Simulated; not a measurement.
# Mg on W(110): change of the work function

Aim: the work function of W(110) at several coverages of Mg (longbridge site), and the dipole that each adsorbate carries.

Main program and level: unnamed code; plane-wave DFT, LDA, built-in PAW, in the first sound run; inputs show where later runs differ.

### Step 1. The structure

The cell holds 4 atoms: 4 W. Cell: a = 2.737 Å, b = 2.737 Å, c = 24.703 Å, α = 90.0°, β = 90.0°, γ = 70.5°. Vacuum lies along c.

### Step 2. The clean slab

The bare slab comes first, as the zero from which every change is counted. The two lowest layers are held at bulk places and the upper ones relax. The dipole correction removes the false field that a one-sided slab makes across the periodic vacuum, so each face gets a flat vacuum level of its own.

The input, input.yaml:

```yaml
crystal:
  lattice:
    - [2.2344574285, -1.58, 0.0]
    - [2.2344574285, 1.58, 0.0]
    - [0.0, 0.0, 24.7033722856]
  atoms:
    - { symbol: W, position: [0.0, 0.0, 0.3643227287] }
    - { symbol: W, position: [0.5, 0.5, 0.4547742429] }
    - { symbol: W, position: [0.0, 0.0, 0.5452257571] }
    - { symbol: W, position: [0.5, 0.5, 0.6356772713] }
kpoints:
  mp_grid: { grid: [12, 12, 1] }
hamiltonian:
  xc: lda
scf:
  occupations: { method: fermi_dirac, width: 0.1 }
  convergence: { dr2_threshold: 1.0e-08 }
efield:
  axis: 3
  dipole_correction: true
  ramp_position: 0.97
  ramp_width: 0.06
relax:
  f_tol: 0.02
  max_steps: 60
  constraints: [{ sites: [0, 1] }]
output:
  write_potential: true
  write_density: true
  volumetric_format: npy
```

Launch:

```bash
dft run input.yaml --threads 4 --pin off --max-ram 6144MiB --backend cpu --events-out ev --progress --plain --runs-dir out
```

Numbers of over 12 decimals in the logs are rounded to 6 here.

Log:

```text
Engine: dft, aarch64-unknown-linux-gnu
Pseudopotentials: kind: paw
Pseudopotential: W, paw, valence charge 14, recommended cutoff 420 eV (normal), W.paw
Functional definition: SPW92
  exchange = slater_x
  correlation = pw_c
Crystal: 4 atoms, lattice volume = 174.428 Å³
Basis set: ecut = 420 eV, 3461 PW (Γ)
Bands: 34, of which v1, the nominal top of the filled ones, is band 28 counted from 1 (27 counted from 0)
Symmetry: 4 space group operations
k-points: 43 of 144
Non-local potential: W, projectors of the file, l = 0: 3, l = 1: 2, l = 2: 2, l = 3: 1
PAW form: soft (Blöchl's): semilocal exchange-correlation on the pseudo side does not see the compensation charge
PAW frozen core: W, regenerated for the run's functional, and the local potential with it (the file was generated under x = pbe(κ = 0.804, μ = 0.219515), c = pbe(β = 0.066725))
PAW one-centre angular grid: W, 590 points (default); XC on 64 Gauss nodes
Initial density: superposition of atomic densities (neutral atoms: chi_scale 0, normalization atom), corrected by the library's trained network
Initial wavefunctions: pseudopotential atomic-orbital guess
Functional: x = slater, c = lda
SCF iter   1: F=—  HF=-40516.193815 eV  |F-HF|=—  |Δ(HF+E_count)|=         —  Δρ=1.05e-2  dr2=2.31e0  ethr=1.77e-3  p=0.000 e·Å  D=4.83e-14 V/Å  ΔV_dip=-0.00 eV  dr2_dipole=6.70e-7  V_vac-E_F(+/−)=5.42/5.42 eV  ⟨swp⟩=8.3  Hψ=15936  notcnv=0  defer=17
efield: sawtooth ramp at fractional position 0.9700 (set: `efield.ramp_position`, or a place that a band, a saddle search or an elastic batch's reference lends), width 0.0600; the density the first Hamiltonian is built on has a dipole p = 0.000 e·Å; the dipole correction subtracts the counter field D = 4.83e-14 V/Å, which shifts the + side's vacuum level by -0.00 eV against the − side's; the planar-averaged density in the ramp window peaks in size at 1.1e-5 e/Å³
automatic band count: the SCF goes on with 40 bands, as 34 were too few: the levels above may hold too much charge
preconditioner: auto → LDOS  [metal: Δε(μ)=0.026 eV  Ē_g=6.046 eV  σ=0.100 eV  W_gap=0.06  n_scr=16 (ndim 8)  ℏωp=13.8 eV  f_vac=0.562  D(μ)=3.16/eV (n_scr^D=14)  β→1.0]
SCF iter   2: F=—  HF=-40516.092822 eV  |F-HF|=—  |Δ(HF+E_count)|=   1.01e-1  Δρ=3.92e-3  dr2=1.64e-1  ethr=1.77e-3  p=-0.000 e·Å  D=-1.52e-5 V/Å  ΔV_dip=0.00 eV  dr2_dipole=5.21e-7  V_vac-E_F(+/−)=5.20/5.20 eV  ⟨swp⟩=2.0  Hψ=2436  notcnv=0  defer=41
SCF iter   3: F=—  HF=-40516.082755 eV  |F-HF|=—  |Δ(HF+E_count)|=   1.01e-2  Δρ=7.49e-4  dr2=4.27e-3  ethr=2.92e-4  p=-0.000 e·Å  D=-6.24e-6 V/Å  ΔV_dip=0.00 eV  dr2_dipole=5.59e-8  V_vac-E_F(+/−)=5.19/5.19 eV  ⟨swp⟩=1.9  Hψ=2019  notcnv=0  defer=43
SCF iter   4: F=—  HF=-40516.082378 eV  |F-HF|=—  |Δ(HF+E_count)|=   3.77e-4  Δρ=2.53e-4  dr2=3.55e-4  ethr=7.62e-6  p=-0.000 e·Å  D=-2.08e-6 V/Å  ΔV_dip=0.00 eV  dr2_dipole=1.81e-9  V_vac-E_F(+/−)=5.18/5.18 eV  ⟨swp⟩=2.1  Hψ=2190  notcnv=0  defer=43
SCF iter   5: F=—  HF=-40516.082335 eV  |F-HF|=—  |Δ(HF+E_count)|=   4.23e-5  Δρ=9.12e-5  dr2=2.29e-5  ethr=6.33e-7  p=-0.000 e·Å  D=-1.21e-6 V/Å  ΔV_dip=0.00 eV  dr2_dipole=9.36e-11  V_vac-E_F(+/−)=5.17/5.17 eV  ⟨swp⟩=3.0  Hψ=2768  notcnv=0  defer=43
SCF iter   6: F=—  HF=-40516.082330 eV  |F-HF|=—  |Δ(HF+E_count)|=   5.01e-6  Δρ=2.04e-5  dr2=1.77e-6  ethr=4.09e-8  p=-0.000 e·Å  D=-5.15e-7 V/Å  ΔV_dip=0.00 eV  dr2_dipole=3.08e-13  V_vac-E_F(+/−)=5.17/5.17 eV  ⟨swp⟩=2.7  Hψ=2529  notcnv=0  defer=43
SCF iter   7: F=—  HF=-40516.082398 eV  |F-HF|=—  |Δ(HF+E_count)|=   6.79e-5  Δρ=5.86e-6  dr2=9.66e-8  ethr=3.17e-9  p=-0.000 e·Å  D=-1.50e-7 V/Å  ΔV_dip=0.00 eV  dr2_dipole=4.37e-12  V_vac-E_F(+/−)=5.17/5.17 eV  ⟨swp⟩=2.4  Hψ=2484  notcnv=0  defer=41
SCF iter   8: F=—  HF=-40516.082398 eV  |F-HF|=—  |Δ(HF+E_count)|=   8.35e-8  Δρ=1.83e-6  dr2=1.16e-8  ethr=1.79e-11  p=-0.000 e·Å  D=-6.75e-8 V/Å  ΔV_dip=0.00 eV  dr2_dipole=4.17e-14  V_vac-E_F(+/−)=5.17/5.17 eV  ⟨swp⟩=12.1  Hψ=12403  notcnv=0
SCF iter   9: F=-40516.082398 eV  HF=-40516.082398 eV  |F-HF|=6.11e-10  |Δ(HF+E_count)|=  8.37e-10  Δρ=5.42e-7  dr2=6.02e-10  ethr=1.79e-11  p=-0.000 e·Å  D=-1.34e-8 V/Å  ΔV_dip=0.00 eV  dr2_dipole=5.27e-14  V_vac-E_F(+/−)=5.17/5.17 eV  ⟨swp⟩=10.7  Hψ=10722  notcnv=0
SCF 1 converged in 9 iterations: F = -40516.082398 eV  dr2 = 6.02e-10
  greatest PAW one-centre occupation: 1.000 electrons in one spin orbital (limit 2), on the W atom at site 0 (counted from 0), in its partial waves of l = 0
relax step   1: F+E_penalty+E_count = -40516.08239838 eV  Δ(F+E_penalty+E_count) = +0.000e0 eV  max|allowed force component| = 1.001e0 eV/Å  Δτ_max = 0.0000 Å  (9 SCF iters, accepted)
Bands: 40, of which v1, the nominal top of the filled ones, is band 28 counted from 1 (27 counted from 0)
Initial density: handed on by an earlier stage of this run
Initial wavefunctions: those handed on with the density
iter 1 solved again at ethr=1.33e-3 eV; its pass at ethr=3.10e-3 eV (dr2=7.46e-1 eV) is discarded
SCF iter   1: F=—  HF=-40516.188570 eV  |F-HF|=—  |Δ(HF+E_count)|=         —  Δρ=1.12e-2  dr2=7.74e-1  ethr=1.33e-3  p=0.000 e·Å  D=5.20e-7 V/Å  ΔV_dip=-0.00 eV  dr2_dipole=1.81e-2  V_vac-E_F(+/−)=5.18/5.18 eV  ⟨swp⟩=1.8  Hψ=7367  notcnv=0  defer=33
efield: sawtooth ramp at fractional position 0.9700 (set: `efield.ramp_position`, or a place that a band, a saddle search or an elastic batch's reference lends), width 0.0600; the density the first Hamiltonian is built on has a dipole p = 0.000 e·Å; the dipole correction subtracts the counter field D = 5.20e-7 V/Å, which shifts the + side's vacuum level by -0.00 eV against the − side's; the planar-averaged density in the ramp window peaks in size at 2.8e-6 e/Å³
preconditioner: auto → LDOS  [metal: Δε(μ)=0.006 eV  Ē_g=6.222 eV  σ=0.100 eV  W_gap=0.01  n_scr=16 (ndim 8)  ℏωp=13.8 eV  f_vac=0.570  D(μ)=3.08/eV (n_scr^D=14)  β→1.0]
SCF iter   2: F=—  HF=-40516.154127 eV  |F-HF|=—  |Δ(HF+E_count)|=   3.44e-2  Δρ=7.31e-3  dr2=4.38e-1  ethr=1.33e-3  p=0.014 e·Å  D=1.45e-2 V/Å  ΔV_dip=-0.36 eV  dr2_dipole=9.59e-3  V_vac-E_F(+/−)=4.84/5.20 eV  ⟨swp⟩=3.4  Hψ=3353  notcnv=0  defer=33
SCF iter   3: F=—  HF=-40516.092124 eV  |F-HF|=—  |Δ(HF+E_count)|=   6.20e-2  Δρ=1.78e-3  dr2=1.80e-2  ethr=7.82e-4  p=0.009 e·Å  D=9.38e-3 V/Å  ΔV_dip=-0.23 eV  dr2_dipole=6.01e-4  V_vac-E_F(+/−)=4.97/5.21 eV  ⟨swp⟩=2.3  Hψ=2996  notcnv=0  defer=50
[...]
SCF iter   7: F=—  HF=-40516.144009 eV  |F-HF|=—  |Δ(HF+E_count)|=   1.78e-7  Δρ=7.44e-6  dr2=4.39e-7  ethr=5.38e-9  p=0.006 e·Å  D=6.36e-3 V/Å  ΔV_dip=-0.16 eV  dr2_dipole=3.97e-9  V_vac-E_F(+/−)=5.03/5.19 eV  ⟨swp⟩=2.2  Hψ=2199  notcnv=0  defer=49
SCF iter   8: F=—  HF=-40516.144009 eV  |F-HF|=—  |Δ(HF+E_count)|=   1.05e-9  Δρ=2.23e-6  dr2=2.30e-8  ethr=7.84e-10  p=0.006 e·Å  D=6.31e-3 V/Å  ΔV_dip=-0.16 eV  dr2_dipole=4.26e-11  V_vac-E_F(+/−)=5.03/5.19 eV  ⟨swp⟩=2.3  Hψ=2354  notcnv=0  defer=49
SCF iter   9: F=-40516.144009 eV  HF=-40516.144009 eV  |F-HF|=1.77e-9  |Δ(HF+E_count)|=  2.40e-10  Δρ=7.89e-7  dr2=2.84e-9  ethr=1.79e-11  p=0.006 e·Å  D=6.30e-3 V/Å  ΔV_dip=-0.16 eV  dr2_dipole=5.87e-12  V_vac-E_F(+/−)=5.03/5.19 eV  ⟨swp⟩=11.6  Hψ=11517  notcnv=0
SCF 3 converged in 9 iterations: F = -40516.144009 eV  dr2 = 2.84e-9
relax step   3: F+E_penalty+E_count = -40516.14400851 eV  Δ(F+E_penalty+E_count) = -5.579e-2 eV  max|allowed force component| = 1.803e-1 eV/Å  Δτ_max = 0.0655 Å  (9 SCF iters, accepted)
[...]
relax step   4: F+E_penalty+E_count = -40516.14251844 eV  Δ(F+E_penalty+E_count) = +1.490e-3 eV  max|allowed force component| = 1.622e-1 eV/Å  Δτ_max = 0.0725 Å  (8 SCF iters, rejected (line search))
SCF iter   1: F=—  HF=-40516.151676 eV  |F-HF|=—  |Δ(HF+E_count)|=         —  Δρ=2.95e-3  dr2=1.00e-1  ethr=1.54e-3  p=0.005 e·Å  D=5.26e-3 V/Å  ΔV_dip=-0.13 eV  dr2_dipole=2.57e-2  V_vac-E_F(+/−)=5.05/5.18 eV  ⟨swp⟩=3.4  Hψ=3348  notcnv=0  defer=50
efield: sawtooth ramp at fractional position 0.9700 (set: `efield.ramp_position`, or a place that a band, a saddle search or an elastic batch's reference lends), width 0.0600; the density the first Hamiltonian is built on has a dipole p = 0.005 e·Å; the dipole correction subtracts the counter field D = 5.26e-3 V/Å, which shifts the + side's vacuum level by -0.13 eV against the − side's; the planar-averaged density in the ramp window peaks in size at 3.5e-6 e/Å³
preconditioner: auto → LDOS  [metal: Δε(μ)=0.031 eV  Ē_g=6.144 eV  σ=0.100 eV  W_gap=0.08  n_scr=16 (ndim 8)  ℏωp=13.8 eV  f_vac=0.567  D(μ)=3.07/eV (n_scr^D=14)  β→1.0]
SCF iter   2: F=—  HF=-40516.148058 eV  |F-HF|=—  |Δ(HF+E_count)|=   3.62e-3  Δρ=8.92e-4  dr2=7.11e-3  ethr=1.79e-4  p=0.007 e·Å  D=7.15e-3 V/Å  ΔV_dip=-0.18 eV  dr2_dipole=2.02e-4  V_vac-E_F(+/−)=5.02/5.20 eV  ⟨swp⟩=1.9  Hψ=2266  notcnv=0  defer=50
SCF iter   3: F=—  HF=-40516.147229 eV  |F-HF|=—  |Δ(HF+E_count)|=   8.29e-4  Δρ=3.72e-4  dr2=1.29e-3  ethr=1.27e-5  p=0.006 e·Å  D=6.04e-3 V/Å  ΔV_dip=-0.15 eV  dr2_dipole=6.79e-6  V_vac-E_F(+/−)=5.04/5.18 eV  ⟨swp⟩=2.1  Hψ=2335  notcnv=0  defer=50
SCF iter   4: F=—  HF=-40516.147074 eV  |F-HF|=—  |Δ(HF+E_count)|=   1.56e-4  Δρ=7.19e-5  dr2=2.19e-5  ethr=2.31e-6  p=0.006 e·Å  D=6.05e-3 V/Å  ΔV_dip=-0.15 eV  dr2_dipole=2.85e-6  V_vac-E_F(+/−)=5.04/5.19 eV  ⟨swp⟩=2.2  Hψ=2355  notcnv=0  defer=50
SCF iter   5: F=—  HF=-40516.147067 eV  |F-HF|=—  |Δ(HF+E_count)|=   6.77e-6  Δρ=3.53e-5  dr2=5.28e-6  ethr=3.92e-8  p=0.006 e·Å  D=5.85e-3 V/Å  ΔV_dip=-0.14 eV  dr2_dipole=4.97e-7  V_vac-E_F(+/−)=5.04/5.19 eV  ⟨swp⟩=3.0  Hψ=3233  notcnv=0  defer=50
SCF iter   6: F=—  HF=-40516.147137 eV  |F-HF|=—  |Δ(HF+E_count)|=   7.01e-5  Δρ=1.77e-5  dr2=1.55e-6  ethr=9.43e-9  p=0.006 e·Å  D=5.72e-3 V/Å  ΔV_dip=-0.14 eV  dr2_dipole=8.43e-9  V_vac-E_F(+/−)=5.04/5.18 eV  ⟨swp⟩=2.1  Hψ=2098  notcnv=0  defer=50
SCF iter   7: F=—  HF=-40516.147137 eV  |F-HF|=—  |Δ(HF+E_count)|=   4.15e-8  Δρ=4.88e-6  dr2=1.60e-7  ethr=2.76e-9  p=0.005 e·Å  D=5.63e-3 V/Å  ΔV_dip=-0.14 eV  dr2_dipole=6.94e-9  V_vac-E_F(+/−)=5.05/5.18 eV  ⟨swp⟩=2.2  Hψ=2193  notcnv=0  defer=50
SCF iter   8: F=—  HF=-40516.147137 eV  |F-HF|=—  |Δ(HF+E_count)|=   6.61e-9  Δρ=1.52e-6  dr2=1.23e-8  ethr=2.86e-10  p=0.005 e·Å  D=5.60e-3 V/Å  ΔV_dip=-0.14 eV  dr2_dipole=1.50e-11  V_vac-E_F(+/−)=5.05/5.18 eV  ⟨swp⟩=2.7  Hψ=2956  notcnv=0  defer=50
SCF iter   9: F=-40516.147137 eV  HF=-40516.147137 eV  |F-HF|=4.37e-10  |Δ(HF+E_count)|=   1.03e-9  Δρ=3.87e-7  dr2=9.39e-10  ethr=1.79e-11  p=0.005 e·Å  D=5.59e-3 V/Å  ΔV_dip=-0.14 eV  dr2_dipole=3.89e-11  V_vac-E_F(+/−)=5.05/5.18 eV  ⟨swp⟩=11.1  Hψ=11103  notcnv=0
SCF 5 converged in 9 iterations: F = -40516.147137 eV  dr2 = 9.39e-10
relax step   5: F+E_penalty+E_count = -40516.14713718 eV  Δ(F+E_penalty+E_count) = -3.129e-3 eV  max|allowed force component| = 7.041e-3 eV/Å  Δτ_max = 0.0334 Å  (9 SCF iters, accepted)
NSCF: frozen V_eff on 43 k-points
the band table was solved once a step of the walk had ended and its energy, with any forces and stress, was formed, with the checks that follow a solve (9222 applications of the Hamiltonian). They found nothing against the state; the energy, forces and stress were not computed again (output.eigenvalues in the input reference)
WARN: The output density's exchange-correlation potential varies sharply where the density is thin. Do not read a vacuum level from v_tot or v_xc, or from such a field of the output density. On a cell that repeats whose density bears no net charge and no dipole along the vacuum's axis use v_es (v_loc + v_h of the components); under efield.dipole_correction with no amplitude use v_es + v_field, which holds any externa [...]
SCF converged after 9 iterations
Free energy (F): -40516.147137 eV
Harris-Foulkes:  -40516.147137 eV  (|F-HF|=4.37e-10)
Internal energy: -40516.048090 eV  (E = F + TS)
E sigma→0 (E₀):  -40516.097614 eV
Entropy (-TS):   -0.099047 eV (-24.762 meV/atom)
Fermi energy:    4.912045 eV
Dipole field:    D = 0.005583 V/Å  (p = 0.005382 e·Å, saw-weighted, corrected)
Work function:   Φ+ = 5.0463 eV   Φ− = 5.1842 eV
Levels:          The Fermi level and band energies are counted from a zero that moves with the ramp; work functions are not
--- Per-component energies (eV) ---
  E_band       = -1307.765413
  E_kinetic    = 1796.699060
  E_local      = -72723.445603  (includes V_loc(G=0)·N_el)
  E_nonlocal   = 28.414685
  E_hartree    = 35530.954232
  E_xc         = -1056.140369
  E_vxc        = -950.624391  (∫ρ·V_xc dr)
  E_paw        = -33238.756591  (= ΣΔE_a)
  E_vpaw       = -520.738151  (= ΣTr[D̂ρ^β])
  E_aug_tail   = -0.000248  (compensation charges beyond the density's cutoff)
  E_efield     = 0.000015  (sawtooth field / dipole correction)
  E_vefield    = 0.013830  (∫n·V_field dr)
  E_ewald      = 29145.094117
  E_core_change = 1.132612  (= ΣΔE_core)
  E_smearing   = -0.099047  (= −TS)
  E_closure    = -0.000000  (closes the sum)
  Σ components = -40516.147137   (vs F -40516.147137, Δ=0.00e0)
--- Forces (eV/Å), atoms counted from 1 ---
  atom   1  W      0.00000000     0.00000000     0.92403124
  atom   2  W      0.00000000    -0.00000000    -0.93133892
  atom   3  W      0.00000000     0.00000000     0.00704112
  atom   4  W      0.00000000     0.00000000     0.00019908
  max |Σ_I F_I| component: 6.75e-5 eV/Å
--- Band table (eV; the first three rows and the last of 43) ---
  k-point 0: bands = [... 24 lower, 3.4542, 3.5553, 3.7209, 3.9424, 4.5793, 5.6478, 5.7185, 6.5440, ... 8 higher]
  k-point 1: bands = [... 24 lower, 3.2124, 3.5006, 3.8461, 4.1644, 4.3972, 5.2362, 5.8961, 6.3437, ... 8 higher]
  k-point 2: bands = [... 24 lower, 3.0436, 3.2316, 3.6803, 4.2001, 4.6654, 4.8966, 6.1920, 6.2951, ... 8 higher]
  k-point 42: bands = [... 24 lower, 3.4380, 5.4179, 5.6244, 6.0396, 6.0586, 6.7122, 7.0399, 8.6104, ... 8 higher]
--- Relaxed structure (5 steps of the walk, 4 accepted, 0 SCFs on fresh bases) ---
  F+E_penalty+E_count = -40516.14713718 eV   max|allowed force component| = 7.041e-3 eV/Å
  atoms:
    - { symbol: W, position: [0.0, 0.0, 0.3643227287] }
    - { symbol: W, position: [0.5, 0.5, 0.4547742429] }
    - { symbol: W, position: [5.680200915201317e-19, -5.680200915201317e-19, 0.543917] }
    - { symbol: W, position: [0.5, 0.5, 0.629839] }
```

The job ended after 26 s (4 threads of Arm Neoverse V2, shared host; peak memory 0.57 GiB).

Relaxation path:

```csv
step,energy less that of the first step (eV),largest force component (eV/Å)
1,0.0000,1.0008
2,-0.0058,1.3923
3,-0.0616,0.1803
4,-0.0601,0.1622
5,-0.0647,0.0070
```

Relaxation step 4 was tried and not accepted.

Forces are held to the 4 operations that the run works with; a distortion that breaks them can't arise in this run.

The atoms that moved most (Å):

```csv
atom,dx,dy,dz,length
W4,0.000,0.000,-0.144,0.144
W3,0.000,0.000,-0.032,0.032
```

Final coordinates:

```xyz
4
Lattice="2.2345 -1.5800 0.0000 2.2345 1.5800 0.0000 0.0000 0.0000 24.7034" Properties=species:S:1:pos:R:3
W     0.0000    0.0000    9.0000
W     2.2345    0.0000   11.2345
W     0.0000    0.0000   13.4366
W     2.2345    0.0000   15.5592
```

Numbers from this step:

```
energy at zero smearing        : -40516.0976 eV
work function, upper face      : 5.046 eV
work function, lower face      : 5.184 eV
dipole along the normal        : 0.005382 e·Å
step between the vacuum levels : -0.1379 eV
```

Running mean over 2.234 Å of the planar mean; the ramp of the sawtooth is left out. Electron's electrostatic potential energy less the Fermi level against z:

z (Å), electron's electrostatic potential energy less the Fermi level (eV) and a bar from the least value:
```
      3.5        5.2 ##############################
      4.0        5.2 ##############################
      4.5        5.2 ##############################
      5.0        5.2 ##############################
      5.5        5.1 ##############################
      6.0        5.0 ##############################
      6.5        4.7 #############################
      7.0        3.6 ###########################
      7.5        0.1 ######################
      8.0       -5.5 #############
      8.5      -10.3 #####
      9.0      -12.0 ###
      9.5      -12.2 ##
     10.0      -12.3 ##
     10.5      -12.4 ##
     11.0      -12.5 ##
     11.5      -12.7 #
     12.0      -12.9 #
     12.5      -12.9 #
     13.0      -12.8 #
     13.5      -12.8 #
     14.0      -13.3 
     14.5      -13.6 
     15.0      -13.1 #
     15.5      -12.3 ##
     16.0      -10.7 #####
     16.5       -6.3 ############
     17.0       -0.5 #####################
     17.5        3.2 ###########################
     18.0        4.5 #############################
     18.5        4.9 ##############################
     19.0        5.0 ##############################
     19.5        5.0 ##############################
     20.0        5.0 ##############################
     20.5        5.0 ##############################
     21.0        5.0 ##############################
     21.5        5.0 ##############################
```

The relaxation took 5 steps and lowered the energy by 0.065 eV; the largest force on the free atoms ends at 0.0070 eV/Å.

The work function of the upper face is 5.05 eV.

(Part 1 of 5 ends here.)

[Logs are printed without paths, hosts, clocks, repeated set-up lines and the standing remarks that a program may print on its own settings, such as how far it seeks lower states.]

[Hosts, paths, dates, database ids (printed as entryN), source tags and the programs' standing remarks are cut or masked in the printed files.]

[Maps of the electrostatic potential energy from the program leave out the sawtooth potential of an applied field or a dipole correction, so their vacuum need not be flat; planar profiles and work functions include it.]
